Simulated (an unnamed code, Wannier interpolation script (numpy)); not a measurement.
# 2H ReF2 monolayer: intrinsic spin Hall effect

Wanted: a Wannier model of 2H ReF2 monolayer with spin–orbit coupling and its spin Hall conductivity.

Calculated with the unnamed code; PBE, plane waves, spinors with spin–orbit coupling; Wannier interpolation.

This is a report of a sequence of runs, with most program output left out.

### 1. Set-up

The cell holds 3 atoms: 1 Re and 2 F. Cell: a = 2.650 Å, b = 2.650 Å, c = 15.690 Å, α = 90.0°, β = 90.0°, γ = 120.0°. own sheet built from covalent radii, 13 A of vacuum; start for a relaxation. Vacuum lies along c.

 

### 2. Coarse relaxation

The built sheet is only a guess, so atoms and in-plane cell are relaxed first, cheaply: no spin–orbit coupling and a coarse mesh. The height of the cell is held.

The input, input.yaml:

```yaml
crystal:
  lattice:
    - [2.64992, 0.0, 0.0]
    - [-1.32496, 2.294898, 0.0]
    - [0.0, 0.0, 15.69]
  atoms:
    - { symbol: Re, position: [0.0, 0.0, 0.5], spin: 2.0 }
    - { symbol: F, position: [0.33333333, 0.66666667, 0.58585023] }
    - { symbol: F, position: [0.33333333, 0.66666667, 0.41414977] }
magnetization:
  spin_polarized: true
kpoints:
  mp_grid: { grid: [7, 7, 1] }
scf:
  occupations: { method: fermi_dirac, width: 0.05 }
  max_iter: 100
hamiltonian:
  xc: pbe
relax:
  adjacent_minimum: "off"
  f_tol: 0.05
  max_steps: 40
  cell: { fix: [c, alpha, beta] }
```

The run is started by

```
dft run input.yaml --threads 4 --pin off --max-ram 10240MiB --backend cpu --events-out ev --progress --plain --runs-dir out
```

Wall time 6.7 s (4 threads of Arm Neoverse V2, shared host); peak memory 0.36 GiB.

Step by step:

```csv
step,energy less that of the first step (eV),largest force component (eV/Å),pressure (GPa),volume (Å³)
1,0.0000,7.4055,24.02,95.42
2,-2.0733,2.7973,6.30,98.41
3,-2.4838,0.1243,3.35,91.64
4,-2.5492,0.0171,0.38,95.48
5,-2.5494,0.0002,-0.02,96.11
6*,-2.5507,0.0005,0.02,96.11
```

Relaxation steps marked * repeat the geometry before them on a plane-wave basis chosen anew for their cell, so energy and pressure can jump there.

Forces are held to the 12 operations that the run works with; a distortion that breaks them can't arise in this run.

```csv
cell as run,before,after,change
a (Å),2.650,2.660,+0.4 %
b (Å),2.650,2.660,+0.4 %
```

The atoms that moved most (Å, along periodic axes as changes of fractional coordinates times the final cell, across vacuum about the mean position):

```csv
atom,dx,dy,dz,length
F2,0.000,0.000,0.370,0.370
F3,0.000,0.000,-0.370,0.370
```

The relaxed structure:

```xyz
3
Lattice="2.6595 0.0000 0.0000 -1.3298 2.3032 0.0000 0.0000 0.0000 15.6900" Properties=species:S:1:pos:R:3
Re    0.0000    0.0000    7.8450
F     0.0000    1.5355    9.5620
F     0.0000    1.5355    6.1280
```

### 3. Relaxation

A finer mesh and a tighter force limit carry the relaxation on; a new start also renews the basis for the changed cell.

input.yaml, the sections that differ from step 2:

```yaml
crystal:
  lattice:
    - [2.6595191214, 0.0, 0.0]
    - [-1.3297595607, 2.303211121, 0.0]
    - [0.0, 0.0, 15.69]
  atoms:
    - { symbol: Re, position: [0.0, 0.0, 0.5], spin: 2.0 }
    - { symbol: F, position: [0.3333333333, 0.6666666667, 0.6094334491] }
    - { symbol: F, position: [0.3333333333, 0.6666666667, 0.3905665509] }
kpoints:
  mp_grid: { grid: [10, 10, 1] }
relax:
  adjacent_minimum: "off"
  f_tol: 0.01
  max_steps: 60
  cell: { fix: [c, alpha, beta] }
# magnetization, scf, hamiltonian: as in step 2
```

Wall time 6.3 s (4 threads); peak memory 0.4 GiB; 23 s of CPU time.

Relaxation path:

```csv
step,energy less that of the first step (eV),largest force component (eV/Å),pressure (GPa),volume (Å³)
1,0.0000,0.0735,0.09,96.11
2,0.0016,0.0687,-0.14,96.98
3,-0.0002,0.0018,-0.01,96.52
4*,-0.0009,0.0017,0.00,96.52
```

Relaxation steps marked * repeat the geometry before them on a plane-wave basis chosen anew for their cell, so energy and pressure can jump there. Relaxation step 2 was tried and not accepted.

Forces are held to the 12 operations that the run works with; a distortion that breaks them can't arise in this run.

```csv
cell as run,before,after,change
a (Å),2.660,2.665,+0.2 %
b (Å),2.660,2.665,+0.2 %
```

The relaxed structure:

```xyz
3
Lattice="2.6653 0.0000 0.0000 -1.3326 2.3082 0.0000 0.0000 0.0000 15.6900" Properties=species:S:1:pos:R:3
Re    0.0000    0.0000    7.8450
F     0.0000    1.5388    9.5558
F     0.0000    1.5388    6.1342
```

The relaxations use PAW potentials, the runs below norm-conserving ones.

### 4. Self-consistent run

Anomalous and spin Hall currents need spin–orbit coupling here, so the states are spinors from the start. The run fixes the density and the energy scale for the windows of the Wannier step. With the coupling on, the direction of the moments lowers the symmetry and decides which components may be finite. A path through the zone is solved too, as a test for the model.

Starting order: parallel moments, majority spin along (0.00, 0.00, 1.00).

The input, input.yaml:

```yaml
crystal:
  lattice:
    - [2.6652572169, 0.0, 0.0]
    - [-1.3326286084, 2.3081804574, 0.0]
    - [0.0, 0.0, 15.69]
  atoms:
    - { symbol: Re, position: [0.0, 0.0, 0.5], spin: 2.0, spin_axis: [0.0, 0.0, 1.0] }
    - { symbol: F, position: [0.3333333333, 0.6666666667, 0.609038808] }
    - { symbol: F, position: [0.3333333333, 0.6666666667, 0.390961192] }
kpoints:
  mp_grid: { grid: [9, 9, 1] }
  band_path:
    path:
      - [0.0, 0.0, 0.0]
      - [0.5, 0.0, 0.0]
      - [0.3333333333, 0.3333333333, 0.0]
      - [0.0, 0.0, 0.0]
    npoints: 15
scf:
  occupations: { method: fermi_dirac, width: 0.05 }
  n_extra_bands: 9
  max_iter: 120
hamiltonian:
  xc: pbe
  pseudopotentials: { kind: nc_fr }
magnetization:
  noncollinear: true
  spin_orbit: true
basis:
  ecutwfc: 910.0
output:
  write_bands: true
  eigenvalues: true
checkpoint:
  write: ck
```

Run time: 52 s. Hardware: 4 threads; peak memory 1.2 GiB; 3.5 min of CPU time.

Numbers from this step:

```
Fermi energy  : 0.05184 eV
magnetization : 0 μB
```

Spin moment about the atom, smooth weight 0.5 Å wide by atom:

```csv
atom,x (μB),y (μB),z (μB),size
Re1,0.0000,0.0000,-0.0002,0.0002
F2,0.0000,0.0000,0.0000,0.0000
F3,0.0000,0.0000,0.0000,0.0000
```

The moments are lost.

The cutoff lies under the one recommended for these potentials, to save time; total energies need not be converged at it.

### 5. Topological invariants

The run restarts from the converged density, follows the filled states over planes of the zone, and reads parities where the symmetry of the state allows it.

input.yaml, the sections that differ from step 4:

```yaml
kpoints:
  mp_grid: { grid: [9, 9, 1] }
checkpoint:
  read: ck
output:
  topological_invariants: true
# crystal, scf, hamiltonian, magnetization, basis: as in step 4
```

The job ended after 46 s (4 threads; peak memory 1.1 GiB; 2.9 min of CPU time).

Planes of the zone:

```csv
normal,place,result
b3,centre,bands touch or are unresolved
```

With an odd number of electrons, Kramers partners tie the last filled band to the next, so the system conducts and no index is defined.

### 6. Wannier functions

Hall sums need up to millions of k-points, far too many to solve directly. Wannier functions carry the Hamiltonian from a coarse mesh to any point. States in the frozen window are kept exactly on the mesh, and the wide outer window gives the s and p orbitals states to project on.

Trial orbitals: Re 6s, Re 5d, F 2s and F 2p (28 spinor functions). The windows are counted from the Fermi energy of the run before: outer to 14.2 eV above it, frozen to 1.3 eV.

input.yaml, as its differences from that of step 5:

```diff
@@ -25,3 +25,12 @@
   read: ck
+  post_process_only: true
 output:
-  topological_invariants: true
+  wannier:
+    kmesh: [6, 6, 1]
+    projections:
+      - { species: Re, l: s, shell: 6 }
+      - { species: Re, l: d, shell: 5 }
+      - { species: F, l: s, shell: 2 }
+      - { species: F, l: p, shell: 2 }
+    seedname: w
+    disentanglement: { window: [-24.52, 14.29], frozen_window: [-24.52, 1.39] }
```

Run time: 40 s. Hardware: 4 threads; peak memory 0.96 GiB.

The run warns that some states missed the solver's threshold; the test on the path below shows whether that reached the model.

The run wrote the overlaps, projections and energies for the next step.

### 7. Sums over the zone

The spin Berry curvature peaks sharply where spin–orbit coupling splits states near the Fermi energy, so the sum is repeated on finer meshes, and a temperature smooths the occupation step.

A script picks the subspace from the projections, lowers the spread by a short descent, and takes spin and orbital operators from the orthonormalised projections. Pairs of states closer than 0.02 eV are damped in the spin and orbital sums (the key broadening serves the optics alone). Meshes are rounded to multiples of the Wannier mesh, and the results are averaged over the point group, which imposes its zeros and equalities. The tops of the windows are set anew from the energies on the Wannier mesh. The cell holds 15.7 Å along the normal, vacuum included. Logs give S/cm of that cell; tables and results give the sheet's conductance, and components with a current or field along the normal have no meaning. The axis is that of the majority spin, which the programs print as a positive magnetization.

The input, berry.in:

```
seed = w
model = projections
fermi_energy = 0.05184
temperature = 100
threads = 4
electrons = 21
meshes = 72 72 1  150 150 1  228 228 1
reduce_mesh = true
outer_window = -24.52 14.19
frozen_window = -24.52 1.71
subspace_iterations = 15
spread_steps = 150
start = atomic
broadening = 0.2
plane = -0.5 -0.5 -0.0  1 0 0  0 1 0
plane_points = 61
node_window = 0.2
node_mesh = 14
bands_file = bands.tsv
path = 0 0 0  0.5 -0 0  0.33333333 0.33333333 0  0 0 0
check_window = 1.5
```

The run is started by

```
python berry.py berry.in
```

It took 12 s on 4 threads; peak memory 0.15 GiB; 26 s of CPU time.

The model misses the run's bands near the Fermi energy by more than 50 meV r.m.s. or 400 meV, so its sums are not taken as properties.

Numbers from this step:

- least singular value of the projections: 0.2261
- miss along the path near the Fermi energy, r.m.s.: 0.06209 eV
- miss along the path near the Fermi energy, largest: 0.3224 eV

### 8. What came out

| Item | Value |
| --- | --- |
| Hall conductivities | none obtained |

**Reading.** No Hall value is taken from this chain: the model missed its limits, as told above.

[Logs and program files are shortened in this print: banners, set-up blocks, solver, clock and traceback lines can be left out without a mark of their own.]

[Logs are printed without paths, hosts, clocks, repeated set-up lines and the standing remarks that a program may print on its own settings, such as how far it seeks lower states.]

[Hosts, paths, dates, database ids (printed as entryN), source tags and the programs' standing remarks are cut or masked in the printed files.]

[Where a cell is said to come from a database of computed structures, the database is the Materials Project.]

[Lattice constants of own cells that a recipe calls measured were typed without a cited source.]
